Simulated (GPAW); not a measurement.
# WS2 (Tungstenite, R3m): the S K absorption edge, part 2 of 4

How does the S K edge of WS2 (Tungstenite, R3m) move when the bonds are compressed or stretched?

GPAW 26.7.0; X-ray absorption from dipole matrix elements to empty bands, plane-wave PAW LDA.

So far. Step 2 (Ground state of the crystal): The mesh shows a gap of 1.07 eV, so the hole is first treated in a charged cell, without the excited electron.

## Step 4: Spectrum with FCH, S atom 2

The holes are 5.5 Å apart. In GPAW the data set carries the hole's charge, so charge=0 means a charged cell and charge=-1 a neutral one. The excited electron is left out and a uniform background balances the charge. After the field has converged, empty bands are computed with the density fixed and the dipole matrix elements are summed.

The absorber has 3 W at 2.42 Å (pyramidal, site symmetry 3m).

File xas.py:

```python
import numpy as np
from ase import Atoms
from ase.parallel import parprint, paropen
from gpaw import GPAW, PW, FermiDirac, Mixer, MixerDif, setup_paths
from gpaw.test import gen
setup_paths.insert(0, '.')
gen('S', name='fch1s', xcname='LDA', corehole=(1, 0, 1), write_xml=True)
from gpaw.mpi import world
world.barrier()

atoms = Atoms('W3S6',
    cell=[[-4.737, -2.73490823, 0],
     [4.737, -2.73490823, 0],
     [1.579, 0.91163608, 6.16333333]],
    scaled_positions=[[0, 0, 0],
     [0.66666667, 0.33333333, 0],
     [0.33333333, 0.66666667, 0],
     [0.581, 0, 0.743],
     [0.24766667, 0.33333333, 0.743],
     [0.91433333, 0.66666667, 0.743],
     [0.7503, 0, 0.2509],
     [0.41696667, 0.33333333, 0.2509],
     [0.08363333, 0.66666667, 0.2509]],
    pbc=True)
atoms.calc = calc = GPAW(legacy_gpaw=True, mode=PW(430, force_complex_dtype=True), xc='LDA', setups={3: 'fch1s'},
    kpts={'size': (4, 4, 3), 'gamma': True}, occupations=FermiDirac(0.02),
    charge=0, mixer=Mixer(0.1, 5, 50), maxiter=150,
    convergence={'density': 0.0001, 'eigenstates': 1e-6}, txt='scf.txt')
energy = atoms.get_potential_energy() + calc.get_reference_energy()
ef = calc.get_fermi_level()
out = dict(energy=energy, fermi=ef, forces=atoms.get_forces().tolist())
parprint(f'all-electron energy {energy:.4f} eV, Fermi level {ef:.4f} eV')
ev = np.array([[calc.get_eigenvalues(k, s) for k in range(len(calc.get_ibz_k_points()))] for s in range(calc.get_number_of_spins())])
out['homo'], out['lumo'], out['counts'] = ev[ev < ef].max(), ev[ev > ef].min(), sorted(set((ev < ef).sum((0, 2)).tolist()))
out['filled'] = (ev[:, 0] < ef).sum(1).tolist()

from ase.units import Ha
from gpaw.xas import dipole_matrix_elements
nb = int(calc.get_number_of_electrons() / 2) + 113
top, nb = nb, nb + 8 + nb // 12
nscf = calc.fixed_density(kpts={'size': (5, 5, 4), 'gamma': True}, nbands=nb,
    convergence={'bands': top, 'eigenstates': 5e-3}, maxiter=60, txt='nscf.txt')
cell = atoms.cell.array
ops = [cell.T @ U.T @ np.linalg.inv(cell.T) for U in nscf.wfs.kd.symmetry.op_scc]
filled = [39]  # bands filled in the ground state, by spin
E = np.arange(-6, 34, 0.1)
fwhm = np.interp(E, [4, 25], [0.9, 3.5])
Y, X, zero, highest = 0, 0, 1e9, 1e9
for spin in range(nscf.get_number_of_spins()):
    wfs = nscf.wfs
    mine = wfs.bd.get_slice()  # this rank's bands
    A = dipole_matrix_elements(wfs.setups[3])
    eps = np.zeros((wfs.kd.nibzkpts, nb))
    d = np.zeros((3, A.shape[1], wfs.kd.nibzkpts, nb), complex)
    for kpt in wfs.kpt_u:
        if kpt.s == spin and 3 in kpt.P_ani:
            eps[kpt.k, mine] = kpt.eps_n * Ha
            d[:, :, kpt.k, mine] = (kpt.weight * wfs.nspins / 2) ** 0.5 * np.inner(A, kpt.P_ani[3])
    world.sum(eps)
    world.sum(d)
    T = np.einsum('amkn,bmkn->abkn', d, d.conj()).real
    T = sum(np.einsum('ai,ijkn,bj->abkn', R, T, R) for R in ops) / len(ops)
    empty = np.ones_like(eps, bool) & (np.arange(nb) >= filled[spin])
    zero, highest = min(zero, eps[empty].min()), min(highest, eps[:, top - 1].min())
    lines = [(eps, T, empty)] if spin == 0 else lines + [(eps, T, empty)]
for eps, T, empty in lines:
    f = np.einsum('aakn->akn', T).reshape(3, -1)
    x = eps.ravel() - zero
    w = np.interp(x, E, fwhm) / 2.35482
    g = np.exp(-0.5 * ((E[:, None] - x) / w) ** 2) / (w * (2 * np.pi) ** 0.5)
    Y = Y + (f * empty.ravel()) @ g.T
    X = X + (f * ~empty.ravel()) @ g.T
out.update(E=E.round(2).tolist(), xas=Y.tolist(), xes=X.tolist(), zero=zero, valid=highest - zero, nk=len(eps), nb=nb)
for i in range(0, len(E), 10):
    parprint(f'{E[i]:7.2f}', *(f'{v:10.3e}' for v in Y[:, i]))
import json
with paropen('out.json', 'w') as f:
    json.dump(out, f)
```

Started as:

```console
> OMP_NUM_THREADS=1 mpirun -n 4 gpaw python xas.py
```

Numbers of over 12 decimals in the logs are rounded to 6 here.

The program printed:

```text
Input parameters:
  convergence: {density: 0.0001,
                eigenstates: 1e-06}
  kpts: {gamma: True,
         size: (4, 4, 3)}
  maxiter: 150
  mixer: {backend: pulay,
          beta: 0.1,
          method: separate,
          nmaxold: 5,
          weight: 50}
  mode: {ecut: 430.0,
         force_complex_dtype: True,
         name: pw}
  occupations: {fixmagmom: False,
                name: fermi-dirac,
                width: 0.02}
  setups: {3: fch1s}

Initialize ...

[... PAW data sets ...]

Reference energy: -1378010.792436  # eV

Spin-paired calculation

[... convergence settings ...]
Symmetries present (total): 1
  [... symmetry matrices ...]

48 k-points: 4 x 4 x 3 Monkhorst-Pack grid + [1/8,1/8,0.000000]
26 k-points in the irreducible part of the Brillouin zone
       k-points in crystal coordinates                weights
   0:     0.00000000    0.00000000    0.00000000          1/48
   1:     0.00000000    0.00000000    0.33333333          2/48
   2:     0.00000000    0.25000000   -0.33333333          2/48
   3:     0.00000000    0.25000000    0.00000000          2/48
   4:     0.00000000    0.25000000    0.33333333          2/48
   5:     0.00000000    0.50000000    0.00000000          1/48
   6:     0.00000000    0.50000000    0.33333333          2/48
   7:     0.25000000   -0.25000000   -0.33333333          2/48
   8:     0.25000000   -0.25000000    0.00000000          2/48
   9:     0.25000000   -0.25000000    0.33333333          2/48
          ...
  25:     0.50000000    0.50000000    0.33333333          2/48

Wave functions: Plane wave expansion
  Cutoff energy: 430.000 eV
  Number of coefficients (min, max): 3221, 3244
  Pulay-stress correction: 0.000000 eV/Ang^3 (de/decut=0.000000)
  Using FFTW library
  Wavefunction extrapolation:
    Improved wavefunction reuse through dual PAW basis

Occupation numbers: Fermi-Dirac:
  width: 0.0200  # eV

Eigensolver
   Davidson(niter=2)

Densities:
  Coarse grid: 27*27*32 grid
  Fine grid: 54*54*64 grid
  Total Charge: 1.000000

Density mixing:
  Method: separate
  Backend: pulay
  Linear mixing parameter: 0.1
  old densities: 5
  Width of damping distribution: 1.1
  Damping of long wavelength oscillations: 50

[... Hamiltonian set-up ...]
Number of atoms: 9
Number of atomic orbitals: 63
Number of bands in calculation: 51
Number of valence electrons: 78
Bands to converge: occupied

... initialized

Initializing position-dependent things.

Density initialized from atomic densities
Creating initial wave functions:
  51 bands from LCAO basis set

             S      S

               S

        S       S       S
                 W

            W      W

Atomic positions and initial magnetic moments

Positions:
   0 W      0.000000    0.000000    0.000000    ( 0.0000,  0.0000,  0.0000)
   1 W     -1.579000   -2.734908    0.000000    ( 0.0000,  0.0000,  0.0000)
   2 W      1.579000   -2.734908    0.000000    ( 0.0000,  0.0000,  0.0000)
   3 S     -1.579000   -0.911636    4.579357    ( 0.0000,  0.0000,  0.0000)
   4 S      1.579000   -0.911636    4.579357    ( 0.0000,  0.0000,  0.0000)
   5 S      0.000000   -3.646544    4.579357    ( 0.0000,  0.0000,  0.0000)
   6 S     -3.158000   -1.823272    1.546380    ( 0.0000,  0.0000,  0.0000)
   7 S     -0.000000   -1.823272    1.546380    ( 0.0000,  0.0000,  0.0000)
   8 S      3.158000   -1.823272    1.546380    ( 0.0000,  0.0000,  0.0000)

Unit cell:
           periodic     x           y           z      points  spacing
  1. axis:    yes   -4.737000   -2.734908    0.000000    27     0.1700
  2. axis:    yes    4.737000   -2.734908    0.000000    27     0.1754
  3. axis:    yes    1.579000    0.911636    6.163333    32     0.1926

  Lengths:   5.469816   5.469816   6.427363
  Angles:   81.845857 106.479569 120.000000

Effective grid spacing dv^(1/3) = 0.1899

iter:   1   -97.688525
iter:   2   -96.369626   -0.96  -1.18
iter:   3   -94.696042   -1.19  -1.23
iter:   4   -94.571896   -2.25  -1.43
iter:   5   -94.523829   -1.83  -1.52
iter:   6   -94.524921   -2.56  -1.94
iter:   7   -94.476742   -2.54  -2.18
iter:   8   -94.476506   -3.34  -2.56
iter:   9   -94.468752c  -3.50  -2.56
iter:  10   -94.468632c  -4.39  -2.98
iter:  11   -94.468511c  -5.33  -3.05
iter:  12   -94.468463c  -5.76  -3.20
iter:  13   -94.468411c  -5.55  -3.29
iter:  14   -94.468399c  -6.54c -3.61
iter:  15   -94.468390c  -6.29c -3.79
iter:  16   -94.468389c  -7.33c -4.19c

Converged after 16 iterations.

Dipole moment: (0.092495, 0.053402, 0.070253) |e|*Ang

Energy contributions relative to reference atoms: (reference = -1378010.792436)

Kinetic:         +5.073308
Potential:      -34.779395
External:        +0.000000
XC:             -64.513762
Entropy (-ST):   -0.000000
Local:           -0.248540
SIC:             +0.000000
--------------------------
Free energy:    -94.468389
Extrapolated:   -94.468389

Showing only first 2 kpts
 Kpt  Band  Eigenvalues  Occupancy
  0    37      7.72389    2.00000
  0    38      7.73590    2.00000
  0    39      9.59320    0.00000
  0    40      9.59438    0.00000

  1    37      7.73638    2.00000
  1    38      8.27995    2.00000
  1    39      9.59521    0.00000
[...]
Fermi level: 8.90247

Gap: 1.055 eV
Transition (v -> c):
  (s=0, k=1, n=38, [0.00, 0.00, 0.33]) -> (s=0, k=5, n=39, [0.00, 0.50, 0.00])
Direct/indirect transitions are different
Direct gap: 1.315 eV
Transition at: (s=0, k=1, n=38, [0.00, 0.00, 0.33])

Forces in eV/Ang:
  0 W    -0.51555   -0.29766   -0.35868
  1 W     0.52223   -0.30885   -0.35611
  2 W    -0.00636    0.60667   -0.35612
  3 S    -0.00004   -0.00002   -0.09229
  4 S     0.00117    0.00168    0.63216
  5 S     0.00203    0.00018    0.63216
  6 S    -0.00477   -0.00275   -0.07556
  7 S     0.00188   -0.00236   -0.00076
  8 S    -0.00111    0.00282   -0.00076
Scalar-relativistic atomic LDA calculation for S (Sulfur, Z=16)
Core hole in 1s state (1s occupation: 1.0)
450 radial gridpoints.
|------------------------------------------------|
|------------------------------------------------|
[... the atom generator's iteration count ...]

Energy contributions:
-------------------------
Kinetic:     +307.027779
XC:           -20.036781
Potential:   -593.463960
-------------------------
Total:       -306.472962

state      eigenvalue         ekin         rmax
-----------------------------------------------
1s^1.0 :   -94.587655   125.271961        0.063
2s^2.0 :    -9.346963    20.537295        0.374
2p^6.0 :    -7.528664    20.376522        0.303
3s^2.0 :    -1.141348     3.532854        1.290
3p^4.0 :    -0.722112     2.839097        1.384
-----------------------------------------------
(units: Bohr and Hartree)

Generating PAW setup
Kinetic energy of the core from tauc = 289.375410
Cutoffs:
rc(s)=1.840
rc(p)=1.850
rc(d)=1.700
rc(vbar)=1.720
rc(comp)=1.430
rc(nct)=1.850

Kinetic energy of the core states: 288.605682
Charge: 1.0
Core electrons: 9.0
Valence electrons: 6.0
Pseudo-core charge: 0.024693
Shape function alpha=4.890
Pseudo-electron charge 6.344591
state    eigenvalue         norm
--------------------------------
3s(2) :    -1.141348     1.235204
*s    :    -0.141348
3p(4) :    -0.722112     0.962372
*p    :     0.277888
*d    :     0.000000
--------------------------------

Diagonalizing with gridspacing h=0.050

state   all-electron     PAW
-------------------------------
3s:      -1.141348    -1.142157
3p:      -0.722112    -0.722797
*d:                   -0.153507
*f:                   -0.016109
-------------------------------
all-electron energy -1378105.2608 eV, Fermi level 8.9025 eV
[...]
31.00  2.063e-06  2.062e-06  2.123e-06
  32.00  1.939e-06  1.937e-06  2.297e-06
  33.00  1.891e-06  1.884e-06  2.607e-06
```

Run time: 2.9 min. Hardware: 4 MPI ranks of Arm Neoverse V1, shared host; peak memory 0.46 GiB.

The S K spectrum, S atom 2, full core hole (charged cell) (energy from the lowest empty level; intensity scaled to a mean of 1 over the first 20 eV; polarised curves are means over the symmetry-equivalent atoms):

| E (eV) | isotropic | ε ⊥ c | ε ∥ c |
| --- | --- | --- | --- |
| -2.00 | 0.00 | 0.00 | 0.00 |
| -1.25 | 0.00 | 0.00 | 0.00 |
| -0.50 | 0.14 | 0.17 | 0.06 |
| 0.25 | 2.31 | 3.00 | 0.94 |
| 1.00 | 2.85 | 3.28 | 2.00 |
| 1.75 | 1.26 | 0.96 | 1.86 |
| 2.50 | 1.25 | 1.17 | 1.40 |
| 3.25 | 0.83 | 0.64 | 1.21 |
| 4.00 | 0.23 | 0.17 | 0.36 |
| 4.75 | 0.45 | 0.33 | 0.67 |
| 5.50 | 0.72 | 0.48 | 1.20 |
| 6.25 | 0.70 | 0.60 | 0.90 |
| 7.00 | 0.79 | 0.72 | 0.92 |
| 7.75 | 0.92 | 0.81 | 1.14 |
| 8.50 | 1.06 | 0.93 | 1.31 |
| 9.25 | 1.14 | 1.16 | 1.09 |
| 10.00 | 1.19 | 1.33 | 0.89 |
| 10.75 | 1.17 | 1.27 | 0.97 |
| 11.50 | 1.12 | 1.17 | 1.02 |
| 12.25 | 1.03 | 1.07 | 0.95 |
| 13.00 | 0.90 | 0.91 | 0.86 |
| 13.75 | 0.79 | 0.78 | 0.81 |
| 14.50 | 0.72 | 0.69 | 0.77 |
| 15.25 | 0.64 | 0.60 | 0.72 |
| 16.00 | 0.61 | 0.58 | 0.67 |
| 16.75 | 0.69 | 0.70 | 0.66 |
| 17.50 | 0.83 | 0.89 | 0.72 |
| 18.25 | 0.95 | 1.01 | 0.82 |
| 19.00 | 0.99 | 1.01 | 0.94 |
| 19.75 | 0.98 | 0.96 | 1.01 |
| 20.50 | 0.96 | 0.94 | 0.99 |
| 21.25 | 0.94 | 0.96 | 0.91 |
| 22.00 | 0.93 | 0.99 | 0.82 |
| 22.75 | 0.91 | 0.99 | 0.75 |
| 23.50 | 0.86 | 0.93 | 0.71 |
| 24.25 | 0.80 | 0.85 | 0.69 |
| 25.00 | 0.75 | 0.77 | 0.70 |
| 25.75 | 0.72 | 0.73 | 0.71 |
| 26.50 | 0.72 | 0.73 | 0.72 |
| 27.25 | 0.74 | 0.75 | 0.72 |
| 28.00 | 0.76 | 0.78 | 0.73 |
| 28.75 | 0.78 | 0.80 | 0.74 |
| 29.50 | 0.79 | 0.80 | 0.75 |
| 30.25 | 0.78 | 0.79 | 0.76 |
| 31.00 | 0.76 | 0.76 | 0.78 |
| 31.75 | 0.75 | 0.72 | 0.82 |

Main maxima below 24 eV (height): 0.7 eV (3.53), 2.6 eV (1.26), 10.2 eV (1.19) and 19.1 eV (0.99). A K edge sees empty p states; the first features are S p mixed into the empty d states of the W neighbours, and the broad ones above probably into the cations' higher empty bands.

The hole costs E(hole) − E(ground) = 2465.31 eV, and the lowest empty level of the hole cell on the spectrum's mesh lies at 9.41 eV, which puts the zero at 2474.72 eV. One term is added: -16.82 eV, since the hole is spin-paired here and a spin-polarised one costs that much less in the free atom (computed apart). The photon energy is then 2457.90 eV. The functional and the charged cell's background leave an error in such absolute values: in the free atom LDA prices this hole 9.1 eV below PBE (computed apart), and PBE is itself good to a few eV.

## Step 5: Reference energy of the supercell

The cell changes for the next run, so it gets a reference energy of its own.

The cell differs from the one that the last finished run ended in (a 5.470 → 5.358 Å, b 5.470 → 5.358 Å, c 6.427 → 6.296 Å).

File scf.py:

```python
import numpy as np
from ase import Atoms
from ase.parallel import parprint, paropen
from gpaw import GPAW, PW, FermiDirac, Mixer, MixerDif, setup_paths
from gpaw.test import gen
setup_paths.insert(0, '.')
gen('S', name='nch1s', xcname='LDA', corehole=(1, 0, 0), write_xml=True)
from gpaw.mpi import world
world.barrier()

atoms = Atoms('W3S6',
    cell=[[-4.6402994, -2.67907811, 0],
     [4.6402994, -2.67907811, 0],
     [1.54676647, 0.89302604, 6.03751572]],
    scaled_positions=[[0, 0, 0],
     [0.66666667, 0.33333333, 0],
     [0.33333333, 0.66666667, 0],
     [0.581, 0, 0.743],
     [0.24766667, 0.33333333, 0.743],
     [0.91433333, 0.66666667, 0.743],
     [0.7503, 0, 0.2509],
     [0.41696667, 0.33333333, 0.2509],
     [0.08363333, 0.66666667, 0.2509]],
    pbc=True)
atoms.calc = calc = GPAW(legacy_gpaw=True, mode=PW(430, force_complex_dtype=True), xc='LDA', setups={3: 'nch1s'},
    kpts={'size': (4, 4, 3), 'gamma': True}, occupations=FermiDirac(0.02),
    charge=0, mixer=Mixer(0.1, 5, 50), maxiter=150,
    convergence={'density': 0.0001, 'eigenstates': 1e-6}, txt='scf.txt')
energy = atoms.get_potential_energy() + calc.get_reference_energy()
ef = calc.get_fermi_level()
out = dict(energy=energy, fermi=ef, forces=atoms.get_forces().tolist())
parprint(f'all-electron energy {energy:.4f} eV, Fermi level {ef:.4f} eV')
ev = np.array([[calc.get_eigenvalues(k, s) for k in range(len(calc.get_ibz_k_points()))] for s in range(calc.get_number_of_spins())])
out['homo'], out['lumo'], out['counts'] = ev[ev < ef].max(), ev[ev > ef].min(), sorted(set((ev < ef).sum((0, 2)).tolist()))
out['filled'] = (ev[:, 0] < ef).sum(1).tolist()
import json
with paropen('out.json', 'w') as f:
    json.dump(out, f)
```

Started as:

```console
> OMP_NUM_THREADS=1 mpirun -n 4 gpaw python scf.py
```

The program printed:

```text
Input parameters:
  convergence: {density: 0.0001,
                eigenstates: 1e-06}
  kpts: {gamma: True,
         size: (4, 4, 3)}
  maxiter: 150
  mixer: {backend: pulay,
          beta: 0.1,
          method: separate,
          nmaxold: 5,
          weight: 50}
  mode: {ecut: 430.0,
         force_complex_dtype: True,
         name: pw}
  occupations: {fixmagmom: False,
                name: fermi-dirac,
[...]
3s(2) :    -0.634959     1.191395
*s    :     0.365041
3p(4) :    -0.261139     0.997058
*p    :     0.738861
*d    :     0.000000
--------------------------------

Diagonalizing with gridspacing h=0.050

state   all-electron     PAW
-------------------------------
3s:      -0.634959    -0.635587
3p:      -0.261139    -0.261554
*d:                    0.043150
*f:                    0.074695
-------------------------------
all-electron energy -1380570.4904 eV, Fermi level 9.9043 eV
[key lines of the parts left out:]
Converged after 14 iterations.
Dipole moment: (0.105625, 0.060983, -0.099869) |e|*Ang
Free energy:    -74.668067
Fermi level: 9.90430
```

Run time: 32 s. Hardware: 4 MPI ranks; peak memory 0.24 GiB.

Reference energy: -1380570.490 eV with the cores included.

## Step 6: Spectrum with FCH, S atom 2

Shorter bonds are expected to push antibonding states and scattering resonances up, and longer ones down; the cell is scaled to test that.

Changed against the first core-hole run: volume scale from 1 to 0.94.

xas.py, as its differences from that of step 4:

```diff
@@ -11,5 +11,5 @@
 atoms = Atoms('W3S6',
-    cell=[[-4.737, -2.73490823, 0],
-     [4.737, -2.73490823, 0],
-     [1.579, 0.91163608, 6.16333333]],
+    cell=[[-4.6402994, -2.67907811, 0],
+     [4.6402994, -2.67907811, 0],
+     [1.54676647, 0.89302604, 6.03751572]],
     scaled_positions=[[0, 0, 0],
@@ -38,3 +38,3 @@
 from gpaw.xas import dipole_matrix_elements
-nb = int(calc.get_number_of_electrons() / 2) + 113
+nb = int(calc.get_number_of_electrons() / 2) + 107
 top, nb = nb, nb + 8 + nb // 12
```

Started as:

```console
> OMP_NUM_THREADS=1 mpirun -n 4 gpaw python xas.py
```

The program printed:

```text
Input parameters:
  convergence: {density: 0.0001,
                eigenstates: 1e-06}
  kpts: {gamma: True,
         size: (4, 4, 3)}
  maxiter: 150
  mixer: {backend: pulay,
          beta: 0.1,
          method: separate,
          nmaxold: 5,
          weight: 50}
  mode: {ecut: 430.0,
         force_complex_dtype: True,
         name: pw}
  occupations: {fixmagmom: False,
                name: fermi-dirac,
[...]
*p    :     0.277888
*d    :     0.000000
--------------------------------

Diagonalizing with gridspacing h=0.050

state   all-electron     PAW
-------------------------------
3s:      -1.141348    -1.142157
3p:      -0.722112    -0.722797
*d:                   -0.153507
*f:                   -0.016109
-------------------------------
all-electron energy -1378106.0235 eV, Fermi level 9.8231 eV
[...]
32.00  2.117e-06  2.116e-06  2.111e-06
  33.00  1.971e-06  1.970e-06  2.222e-06
[key lines of the parts left out:]
Converged after 17 iterations.
Dipole moment: (0.083310, 0.048099, 0.047349) |e|*Ang
Free energy:    -95.231043
Fermi level: 9.82308
```

Run time: 2.7 min. Hardware: 4 MPI ranks; peak memory 0.44 GiB; 11 min of CPU time.

| E (eV) | first run | this run |
| --- | --- | --- |
| -2.0 | 0.00 | 0.00 |
| -1.0 | 0.00 | 0.00 |
| 0.0 | 1.21 | 0.86 |
| 1.0 | 2.85 | 3.20 |
| 2.0 | 1.19 | 1.15 |
| 3.0 | 1.11 | 1.20 |
| 4.0 | 0.23 | 0.37 |
| 5.0 | 0.55 | 0.41 |
| 6.0 | 0.71 | 0.72 |
| 7.0 | 0.79 | 0.81 |
| 8.0 | 0.96 | 0.90 |
| 9.0 | 1.12 | 1.07 |
| 10.0 | 1.19 | 1.18 |
| 11.0 | 1.15 | 1.14 |
| 12.0 | 1.07 | 1.07 |
| 13.0 | 0.90 | 0.95 |
| 14.0 | 0.77 | 0.82 |
| 15.0 | 0.66 | 0.73 |
| 16.0 | 0.61 | 0.64 |
| 17.0 | 0.73 | 0.67 |
| 18.0 | 0.92 | 0.85 |
| 19.0 | 0.99 | 0.99 |
| 20.0 | 0.97 | 1.02 |
| 21.0 | 0.95 | 0.98 |
| 22.0 | 0.93 | 0.95 |
| 23.0 | 0.89 | 0.93 |
| 24.0 | 0.82 | 0.87 |
| 25.0 | 0.75 | 0.79 |
| 26.0 | 0.72 | 0.73 |
| 27.0 | 0.73 | 0.71 |
| 28.0 | 0.76 | 0.72 |
| 29.0 | 0.78 | 0.75 |
| 30.0 | 0.78 | 0.78 |
| 31.0 | 0.76 | 0.79 |
| 32.0 | 0.75 | 0.77 |

Against the first run the r.m.s. difference is 12 %. The highest intensity below 16 eV goes from 0.7 eV (3.53) to 0.8 eV (3.46).

The photon energy of the zero moves by +0.06 eV.

(Continued in part 3 of 4.)

[Banner, clock and machine lines of the logs are left out without a mark of their own.]

[Logs are printed without paths, hosts, clocks, repeated set-up lines and the standing remarks that a program may print on its own settings, such as how far it seeks lower states.]

[Hosts, paths, dates, database ids (printed as entryN), source tags and the programs' standing remarks are cut or masked in the printed files.]

[Lists of maxima count a maximum above −3 eV only where it reaches 4 % of the highest in the window and stands out from its surroundings by 2 % of it (1.5 % where it reaches 55 %); shoulders and weaker maxima are passed over, and of the rest the first, up to two pre-edge ones and the few strongest are named.]
